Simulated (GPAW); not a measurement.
# Alpha-Al2Se3 ferroelectric layer monolayer: work function by functional and basis, part 3 of 4

Aim: the work function of both faces of alpha-Al2Se3 ferroelectric layer monolayer, and its spread over functionals and bases. Where a layer proves gapped, the work function hangs on where the smearing puts the Fermi level, and the band edges take its place.

GPAW 26.7.0; GPAW, PAW setups; layer in a repeated cell with vacuum, relaxation of atoms and in-plane cell (the session's first sound run).

So far, upper work function (eV): step 3 (plane waves, PBE) 5.63; step 4 (GPAW, PAW setups) 5.83.

## (5) Self-consistent run: xc = "LDA"

Level of this step: GPAW, PAW setups; slab in vacuum (GPAW).

The same geometry under LDA, to see how far the functional moves the levels against the vacuum.

The input, run.py:

```python
import json
import numpy as np
from ase import Atoms
from gpaw import GPAW, PW

slab = Atoms(
    ['Se', 'Al', 'Se', 'Al', 'Se'],
    positions=[
        [-0.00000, -0.00000, 7.00000],
        [-0.00000, 2.18803, 8.13295],
        [-0.00000, 2.18803, 10.46756],
        [1.89489, 1.09402, 12.04588],
        [0.00000, 0.00000, 13.27187]],
    cell=[[3.78978, -0.0, 0.0], [-1.89489, 3.28205, 0.0], [0.0, 0.0, 20.2719]],
    pbc=[True, True, False])

slab.calc = GPAW(mode=PW(400), xc='LDA', kpts={'size': (9, 9, 1), 'gamma': True},
                 occupations={'name': 'fermi-dirac', 'width': 0.05}, nbands='200%',
                 convergence={'density': 1e-05}, maxiter=200,
                 poissonsolver={'dipolelayer': 'xy'},
                 symmetry={'tolerance': 1e-3}, txt='slab.txt')
result = {}
energy = slab.get_potential_energy()
fermi = slab.calc.get_fermi_level()
v = slab.calc.get_electrostatic_potential().mean((0, 1)) - fermi
n = slab.calc.get_pseudo_density().mean((0, 1))
L = slab.cell[2, 2]
z = np.arange(len(v)) * L / len(v)
low, high = slab.positions[:, 2].min(), slab.positions[:, 2].max()
below, above = np.interp([low - 4.8, high + 4.8], z, v)
slopes = [np.interp(x, z, np.gradient(v, z)) for x in (low - 4.8, high + 4.8)]
eps = np.array([[slab.calc.get_eigenvalues(k, s) for k in range(len(slab.calc.get_ibz_k_points()))]
                for s in range(slab.calc.get_number_of_spins())]) - fermi
top, bottom = eps[eps < 0].max(), eps[eps > 0].min()
dipole = slab.get_dipole_moment()[2]
print(f'energy {energy:.4f} eV, Fermi level {fermi:.4f} eV, dipole {dipole:.5f} e A')
print(f'potential 4.8 A off the faces, from the Fermi level: lower {below:.4f} eV, upper {above:.4f} eV')
print(f'slope of the potential there: lower {slopes[0]:.5f}, upper {slopes[1]:.5f} eV/A')
print(f'nearest levels on the mesh: {top:.4f} and {bottom:.4f} eV')
print('magnetic moment', round(slab.get_magnetic_moment(), 3))
result.update(energy=energy, fermi=fermi, dipole=dipole, below=below, above=above, slopes=slopes, edges=[top, bottom],
              z=z.tolist(), v=v.tolist(), n=n.tolist(), positions=slab.positions.tolist(),
              forces=slab.get_forces(apply_constraint=False).tolist(), moments=slab.get_magnetic_moments().tolist())
json.dump(result, open('result.json', 'w'))
```

Command:

```sh
$ OMP_NUM_THREADS=1 OPENBLAS_NUM_THREADS=1 python run.py
```

The log of the run:

```text
energy -24.7102 eV, Fermi level -0.3084 eV, dipole -0.11743 e A
potential 4.8 A off the faces, from the Fermi level: lower 4.1777 eV, upper 5.8895 eV
slope of the potential there: lower -0.00007, upper 0.00012 eV/A
nearest levels on the mesh: -0.8003 and 0.7563 eV
magnetic moment 0.0
```

Wall time 32 s (1 thread of AMD EPYC 7R13 (Zen 3), shared host); peak memory 0.2 GiB.

This step gave:

- dipole along the normal: -0.1174 e·Å
- levels nearest the Fermi level on the mesh: -0.8003, 0.7563 eV from the Fermi level
- upper work function: 5.890 eV
- lower work function: 4.178 eV
- upper ionisation energy: 6.690 eV

The electrostatic potential energy of an electron (without an applied field's), less the Fermi level, planar mean oscillates, so the rows of the table below give means over windows of 0.5 Å about each position, cut where the curve ends. Its maxima inside the range that stand out by 2 % of the span (Å: eV): 7.71: -8.72, 9.40: 1.81, 11.30: -2.69, 12.56: -5.93, 18.48: 5.89. Its minima: 7.07: -16.7, 8.02: -9.59, 10.45: -14.3, 12.04: -8.01, 13.20: -14.6.

Electrostatic potential energy of an electron (without an applied field's), less the Fermi level, planar mean against z; means over each step:

```
z (Å)  electrostatic potential energy of an electron (without an applied field's), less the Fermi level, planar mean (eV)
  0.0                                                                                                                4.72
  0.5                                                                                                                4.23
  1.0                                                                                                                4.18
  1.5                                                                                                                4.18
  2.0                                                                                                                4.18
  2.5                                                                                                                4.18
  3.0                                                                                                                4.18
  3.5                                                                                                                4.18
  4.0                                                                                                                4.17
  4.5                                                                                                                4.15
  5.0                                                                                                                4.05
  5.5                                                                                                                3.62
  6.0                                                                                                                1.72
  6.5                                                                                                               -5.38
  7.0                                                                                                               -15.3
  7.5                                                                                                               -10.5
  8.0                                                                                                               -9.24
  8.5                                                                                                               -5.64
  9.0                                                                                                              0.0539
  9.5                                                                                                                1.27
 10.0                                                                                                               -4.84
 10.5                                                                                                               -12.7
 11.0                                                                                                               -5.33
 11.5                                                                                                               -3.86
 12.0                                                                                                               -7.43
 12.5                                                                                                               -6.46
 13.0                                                                                                               -11.2
 13.5                                                                                                               -10.1
 14.0                                                                                                               0.628
 14.5                                                                                                                4.66
 15.0                                                                                                                5.61
 15.5                                                                                                                5.83
 16.0                                                                                                                5.88
 16.5                                                                                                                5.89
 17.0                                                                                                                5.89
 17.5                                                                                                                5.89
 18.0                                                                                                                5.89
 18.5                                                                                                                5.89
 19.0                                                                                                                5.89
 19.5                                                                                                                5.89
 20.0                                                                                                                5.69
```

The highest filled level lies 0.800 eV under the Fermi level, so the ionisation energy from the upper face is 5.890 + 0.800 = 6.690 eV, against 6.481 eV in the base run.

## (6) Self-consistent run: xc = "RPBE"

The same geometry under RPBE, to see how far the functional moves the levels against the vacuum.

run.py: that of step 5 with these lines changed.

```diff
@@ -16,3 +16,3 @@
 
-slab.calc = GPAW(mode=PW(400), xc='LDA', kpts={'size': (9, 9, 1), 'gamma': True},
+slab.calc = GPAW(mode=PW(400), xc='RPBE', kpts={'size': (9, 9, 1), 'gamma': True},
                  occupations={'name': 'fermi-dirac', 'width': 0.05}, nbands='200%',
```

The log of the run:

```text
energy -20.5945 eV, Fermi level 0.1001 eV, dipole -0.12294 e A
potential 4.8 A off the faces, from the Fermi level: lower 3.7453 eV, upper 5.5373 eV
slope of the potential there: lower -0.00010, upper 0.00014 eV/A
nearest levels on the mesh: -0.8798 and 0.8733 eV
magnetic moment 0.0
```

Wall time 30 s (1 thread); peak memory 0.2 GiB.

Numbers from this step:

| Item | Value |
| --- | --- |
| dipole along the normal | -0.1229 e·Å |
| levels nearest the Fermi level on the mesh | -0.8798, 0.8733 eV from the Fermi level |
| upper work function | 5.537 eV |
| lower work function | 3.745 eV |
| upper ionisation energy | 6.417 eV |

The highest filled level lies 0.880 eV under the Fermi level, so the ionisation energy from the upper face is 5.537 + 0.880 = 6.417 eV, against 6.481 eV in the base run.

## (7) Self-consistent run: xc = "vdW-DF2"

The same geometry under vdW-DF2, to see how far the functional moves the levels against the vacuum (the van der Waals functionals take revPBE setups).

run.py: that of step 6 with these lines changed.

```diff
@@ -16,3 +16,3 @@
 
-slab.calc = GPAW(mode=PW(400), xc='RPBE', kpts={'size': (9, 9, 1), 'gamma': True},
+slab.calc = GPAW(mode=PW(400), xc='vdW-DF2', kpts={'size': (9, 9, 1), 'gamma': True},
                  occupations={'name': 'fermi-dirac', 'width': 0.05}, nbands='200%',
```

The log of the run:

```text
energy -263.8705 eV, Fermi level -0.2863 eV, dipole -0.12114 e A
potential 4.8 A off the faces, from the Fermi level: lower 4.3132 eV, upper 6.0791 eV
slope of the potential there: lower -0.00048, upper 0.00043 eV/A
nearest levels on the mesh: -0.7724 and 0.6751 eV
magnetic moment 0.0
```

The job ended after 58 s (1 thread; peak memory 0.36 GiB).

This step gave:

- dipole along the normal: -0.1211 e·Å
- levels nearest the Fermi level on the mesh: -0.7724, 0.6751 eV from the Fermi level
- upper work function: 6.079 eV
- lower work function: 4.313 eV
- upper ionisation energy: 6.851 eV

The electrostatic potential energy of an electron (without an applied field's), less the Fermi level, planar mean oscillates, so the rows of the table below give means over windows of 0.5 Å about each position, cut where the curve ends. Its maxima inside the range that stand out by 2 % of the span (Å: eV): 7.71: -8.95, 9.40: 1.44, 11.30: -3.04, 12.56: -6.18, 18.90: 6.08. Its minima: 7.07: -16.9, 8.02: -9.88, 10.45: -14.5, 12.04: -8.37, 13.20: -14.8.

The electrostatic potential energy of an electron (without an applied field's), less the Fermi level, planar mean by z; means over each step:

```
z (Å)  electrostatic potential energy of an electron (without an applied field's), less the Fermi level, planar mean (eV)
  0.0                                                                                                                4.87
  0.5                                                                                                                4.36
  1.0                                                                                                                4.31
  1.5                                                                                                                4.31
  2.0                                                                                                                4.31
  2.5                                                                                                                4.31
  3.0                                                                                                                4.31
  3.5                                                                                                                4.31
  4.0                                                                                                                4.30
  4.5                                                                                                                4.27
  5.0                                                                                                                4.15
  5.5                                                                                                                3.66
  6.0                                                                                                                1.66
  6.5                                                                                                               -5.55
  7.0                                                                                                               -15.5
  7.5                                                                                                               -10.7
  8.0                                                                                                               -9.53
  8.5                                                                                                               -6.03
  9.0                                                                                                              -0.361
  9.5                                                                                                               0.913
 10.0                                                                                                               -5.13
 10.5                                                                                                               -13.0
 11.0                                                                                                               -5.63
 11.5                                                                                                               -4.24
 12.0                                                                                                               -7.79
 12.5                                                                                                               -6.72
 13.0                                                                                                               -11.4
 13.5                                                                                                               -10.2
 14.0                                                                                                               0.560
 14.5                                                                                                                4.71
 15.0                                                                                                                5.74
 15.5                                                                                                                6.00
 16.0                                                                                                                6.06
 16.5                                                                                                                6.07
 17.0                                                                                                                6.08
 17.5                                                                                                                6.08
 18.0                                                                                                                6.08
 18.5                                                                                                                6.08
 19.0                                                                                                                6.08
 19.5                                                                                                                6.08
 20.0                                                                                                                5.87
```

The highest filled level lies 0.772 eV under the Fermi level, so the ionisation energy from the upper face is 6.079 + 0.772 = 6.851 eV, against 6.481 eV in the base run.

(Continued in part 4 of 4.)

[Logs are printed without paths, hosts, clocks, repeated set-up lines and the standing remarks that a program may print on its own settings, such as how far it seeks lower states.]

[Hosts, paths, dates, database ids (printed as entryN), source tags and the programs' standing remarks are cut or masked in the printed files.]
